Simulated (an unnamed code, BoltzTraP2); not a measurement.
# TlAgBr2 (invented, alpha-NaFeO2 type): band edges, effective masses and transport, part 4 of 4

How do electrons and holes move in TlAgBr2 (invented, alpha-NaFeO2 type)? Find the band edges, their curvature and the transport coefficients against doping.

unnamed code; DFT PBE, scalar-relativistic, plane waves, PAW.

So far, hole density-of-states mass at 300 K (m_e): step 10 (Boltzmann transport at constant relaxation time) 3.42.

### 11. The same bands in BoltzTraP2

A public code on the same bands checks the own sums.

This step: DFT PBE, scalar-relativistic, plane waves, PAW; rigid bands, constant relaxation time (BoltzTraP2 26.3.1).

Launch:

```bash
$ btp2 -vv -n 2 interpolate -m 5 -e -0.2 -E 0.2 boltztrap.boltztrap
$ btp2 -vv -n 2 integrate interpolation.bt2 250:800:250
```

Numbers of over 12 decimals in the logs are rounded to 6 here.

Output:

```text
[... loader messages cut ...]
INFO    │ successfully loaded a VASP calculation
INFO    │ Fermi energy: 0.227392
INFO    │ Number of independent second-order linear response tensors: 2
INFO    │ Nvalence (before BANDANA) = 46.0
INFO    │ BANDANA output
INFO    │ 12 0.053511 0.076058 True
INFO    │ 13 0.070896 0.082414 True
INFO    │ 14 0.075411 0.097034 True
INFO    │ 15 0.088591 0.114492 True
INFO    │ 16 0.091832 0.115670 True
INFO    │ 17 0.103046 0.129416 True
INFO    │ 18 0.116554 0.138795 True
INFO    │ 19 0.118804 0.139268 True
INFO    │ 20 0.127776 0.177757 True
INFO    │ 21 0.153694 0.180277 True
INFO    │ 22 0.160823 0.193143 True
INFO    │ 23 0.261638 0.325934 True
INFO    │ 24 0.309580 0.383108 True
INFO    │ 25 0.335830 0.398521 True
INFO    │ 26 0.358455 0.407989 True
INFO    │ 27 0.399599 0.480600 True
INFO    │ Nvalence (after BANDANA chops off low and high lying bands) = 22.0
INFO    │ there are 580 irreducible k points in the input
INFO    │ 2900 irreducible k points have been requested
INFO    │ 12 unique rotations
INFO    │ 34800 total k points in the sphere
INFO    │ 3049 irreducible k points have been generated
INFO    │ the interpolation took 1 s
INFO    │ about to save the results to <dir>
INFO    │ saving the results took 0.194 s
INFO    │ successfully loaded a BT2 calculation
INFO    │ Fermi energy: 0.227392
INFO    │ sucessfully loaded interpolation.bt2
INFO    │ rebuilding the bands took 1.41 s
INFO    │ computing the DOS took 1.03 s
INFO    │ smoothing the DOS took 0.000608 s
INFO    │ Temperatures: [250. 500. 750.]
INFO    │ Fermi level from DFT: 0.227392
INFO    │ Refined Fermi level: 0.227301
INFO    │ Intrinsic chemical potential for each T: [0.22730099 0.22730099 0.22730099]
INFO    │ Chemical potentials: [0.07551943 0.07591521 0.07631099 0.07670677 0.07710255 0.07749833
INFO    │  ...
INFO    │ computing the FD moments took 0.291 s
INFO    │ trace output file: interpolation.trace
INFO    │ conductivity/seebeck output file: interpolation.condtens
INFO    │ Hall coefficient output file: interpolation.halltens
INFO    │ JSON output file: interpolation.btj
```

Wall time 7.2 s (2 threads of Arm Neoverse V2, shared host); peak memory 1.2 GiB.

Resolved: 1.6 or more steps of the interpolation mesh to the thermal or Fermi wavevector, and some 400 points in the thermal shell; interpolated between the rows of .condtens and .halltens to the stated doping; y agrees with x. Transport, by row:

| T (K) | doping (cm^-3, + holes) | mu - E_VBM (eV) | S x (uV/K) | S z (uV/K) | sigma/tau x (1/(Ω m s)) | sigma/tau z (1/(Ω m s)) | kappa_e/tau x (W/(m K s)) | kappa_e/tau z (W/(m K s)) | R_H xyz, B along z (cm³/C) | resolved by the mesh |
| --- | --- | --- | --- | --- | --- | --- | --- | --- | --- | --- |
| 250 | -1.00e21 | 2.453 | -32.8 | -37.7 | 5.27e19 | 6.79e19 | 3.00e14 | 4.05e14 | -0.00583 | yes |
| 250 | -3.00e20 | 2.315 | -42.6 | -49 | 2.19e19 | 2.25e19 | 1.36e14 | 1.57e14 | -0.0204 | yes |
| 250 | -1.00e20 | 2.129 | -28.4 | -32.8 | 8.97e18 | 8.86e18 | 5.04e13 | 5.30e13 | -0.0608 | yes |
| 250 | -3.00e19 | 1.984 | -67.9 | -65.7 | 2.76e18 | 2.96e18 | 1.66e13 | 1.66e13 | -0.215 | no |
| 250 | -1.00e19 | 1.916 | -125.8 | -126.5 | 9.86e17 | 1.03e18 | 5.08e12 | 5.32e12 | -0.619 | no |
| 250 | -1.00e18 | 1.843 | -304 | -300.5 | 1.03e17 | 1.09e17 | 4.53e11 | 4.98e11 | -6.05 | no |
| 250 | 1.00e18 | 0.1015 | 647.5 | 649.3 | 3.94e16 | 4.73e16 | 2.03e11 | 2.41e11 | 4.71 | yes |
| 250 | 1.00e19 | 0.0514 | 450.3 | 452 | 3.94e17 | 4.72e17 | 2.02e12 | 2.40e12 | 0.471 | yes |
| 250 | 3.00e19 | 0.0267 | 358.3 | 359.7 | 1.18e18 | 1.41e18 | 6.01e12 | 7.15e12 | 0.157 | yes |
| 250 | 1.00e20 | -0.0026 | 262.1 | 263 | 3.86e18 | 4.66e18 | 1.95e13 | 2.33e13 | 0.0468 | yes |
| 250 | 3.00e20 | -0.0344 | 182.2 | 182.2 | 1.13e19 | 1.36e19 | 5.56e13 | 6.69e13 | 0.0153 | yes |
| 250 | 1.00e21 | -0.0836 | 104.1 | 104.1 | 3.53e19 | 4.26e19 | 1.75e14 | 2.11e14 | 0.00434 | yes |
| 500 | -1.00e21 | 2.444 | -62.4 | -71.6 | 5.06e19 | 6.66e19 | 5.94e14 | 7.68e14 | -0.00595 | yes |
| 500 | -3.00e20 | 2.289 | -72 | -88.8 | 2.06e19 | 2.24e19 | 2.91e14 | 3.41e14 | -0.0211 | yes |
| 500 | -1.00e20 | 2.119 | -70.7 | -71.2 | 8.57e18 | 8.71e18 | 1.06e14 | 1.14e14 | -0.0626 | yes |
| 500 | -3.00e19 | 1.972 | -127.1 | -125.3 | 2.76e18 | 2.88e18 | 2.97e13 | 3.07e13 | -0.21 | yes |
| 500 | -1.00e19 | 1.89 | -202.4 | -201.6 | 9.53e17 | 9.96e17 | 9.42e12 | 9.73e12 | -0.625 | yes |
| 500 | -1.00e18 | 1.775 | -391.5 | -390.4 | 9.73e16 | 1.02e17 | 9.04e11 | 9.42e11 | -6.2 | yes |
| 500 | 1.00e18 | 0.2595 | 742.4 | 742.1 | 3.52e16 | 4.24e16 | 2.72e11 | 3.21e11 | 4.34 | yes |
| 500 | 1.00e19 | 0.16 | 544.2 | 543.8 | 3.52e17 | 4.24e17 | 2.72e12 | 3.21e12 | 0.433 | yes |
| 500 | 3.00e19 | 0.1121 | 449.9 | 449.5 | 1.05e18 | 1.27e18 | 8.15e12 | 9.62e12 | 0.144 | yes |
| 500 | 1.00e20 | 0.0583 | 347.3 | 346.9 | 3.49e18 | 4.21e18 | 2.70e13 | 3.19e13 | 0.043 | yes |
| 500 | 3.00e20 | 0.0055 | 255.6 | 255 | 1.03e19 | 1.25e19 | 8.01e13 | 9.45e13 | 0.0141 | yes |
| 500 | 1.00e21 | -0.0646 | 158.9 | 157.9 | 3.30e19 | 3.98e19 | 2.63e14 | 3.08e14 | 0.00399 | yes |
| 750 | -1.00e21 | 2.428 | -86.4 | -98.9 | 4.90e19 | 6.46e19 | 8.44e14 | 1.09e15 | -0.00598 | yes |
| 750 | -3.00e20 | 2.257 | -105 | -125.3 | 1.96e19 | 2.20e19 | 4.20e14 | 5.08e14 | -0.0215 | yes |
| 750 | -1.00e20 | 2.095 | -117.1 | -124.9 | 8.10e18 | 8.43e18 | 1.65e14 | 1.94e14 | -0.0637 | yes |
| 750 | -3.00e19 | 1.946 | -178.8 | -180.3 | 2.66e18 | 2.76e18 | 4.63e13 | 5.18e13 | -0.211 | yes |
| 750 | -1.00e19 | 1.849 | -259.6 | -260.3 | 9.12e17 | 9.51e17 | 1.48e13 | 1.63e13 | -0.63 | yes |
| 750 | -1.00e18 | 1.688 | -451.6 | -451.9 | 9.26e16 | 9.66e16 | 1.45e12 | 1.58e12 | -6.28 | yes |
| 750 | 1.00e18 | 0.4338 | 782.1 | 779.7 | 3.22e16 | 3.86e16 | 3.13e11 | 3.54e11 | 3.96 | yes |
| 750 | 1.00e19 | 0.2848 | 583.7 | 581.4 | 3.21e17 | 3.85e17 | 3.14e12 | 3.55e12 | 0.395 | yes |
| 750 | 3.00e19 | 0.2133 | 489.1 | 486.8 | 9.63e17 | 1.16e18 | 9.42e12 | 1.06e13 | 0.132 | yes |
| 750 | 1.00e20 | 0.1339 | 385.7 | 383.3 | 3.20e18 | 3.83e18 | 3.14e13 | 3.54e13 | 0.0393 | yes |
| 750 | 3.00e20 | 0.0583 | 291.9 | 289.3 | 9.50e18 | 1.14e19 | 9.39e13 | 1.06e14 | 0.0129 | yes |
| 750 | 1.00e21 | -0.0357 | 190.3 | 187.1 | 3.06e19 | 3.65e19 | 3.12e14 | 3.50e14 | 0.00365 | yes |

### 12. Outcome

```yaml
gap: 1.861 eV, indirect
valence_band_maximum: Γ–S0 at 0.62
conduction_band_minimum: T
electron_masses_m: 0.248, 0.274, 0.274
hole_masses_m: 0.324, 0.983, 1.12
hole_valleys: 6
seebeck_coefficient_at_300_k_n_type_1e19_cm_minus3_x_y_z: -146, -146, -144 µV/K
seebeck_coefficient_at_300_k_p_type_1e19_cm_minus3_x_y_z: 480, 480, 480 µV/K
```

**Reading.** TlAgBr2 (invented, alpha-NaFeO2 type) has an indirect gap of 1.86 eV at this level, from Γ–S0 at 0.62 to T, with conductivity masses of 0.27 mₑ (from the curvature) for electrons and 0.6 mₑ for holes. The conduction valley is nearly isotropic. At 1e20 cm⁻³ and 300 K the power factor over τ is larger for holes, by a factor of 24; equal relaxation times are assumed, which favours heavy bands. Between 1e17 and 1e18 cm⁻³ the Seebeck coefficient of holes falls by 198 µV/K, the (k/e) ln 10 = 198 µV/K a decade of a non-degenerate gas. Semilocal functionals usually give gaps that are too small, and light masses that are too light along with them. Spin–orbit coupling is left out, which can shift and split bands of the heavier elements. The structure was built on a prototype and is not known to exist; its stability against other structures was not tested.

[Launcher and loader lines and one remark on files are left out of these logs.]

[Logs are printed without paths, hosts, clocks, repeated set-up lines and the standing remarks that a program may print on its own settings, such as how far it seeks lower states.]

[Hosts, paths, dates, database ids (printed as entryN), source tags and the programs' standing remarks are cut or masked in the printed files.]
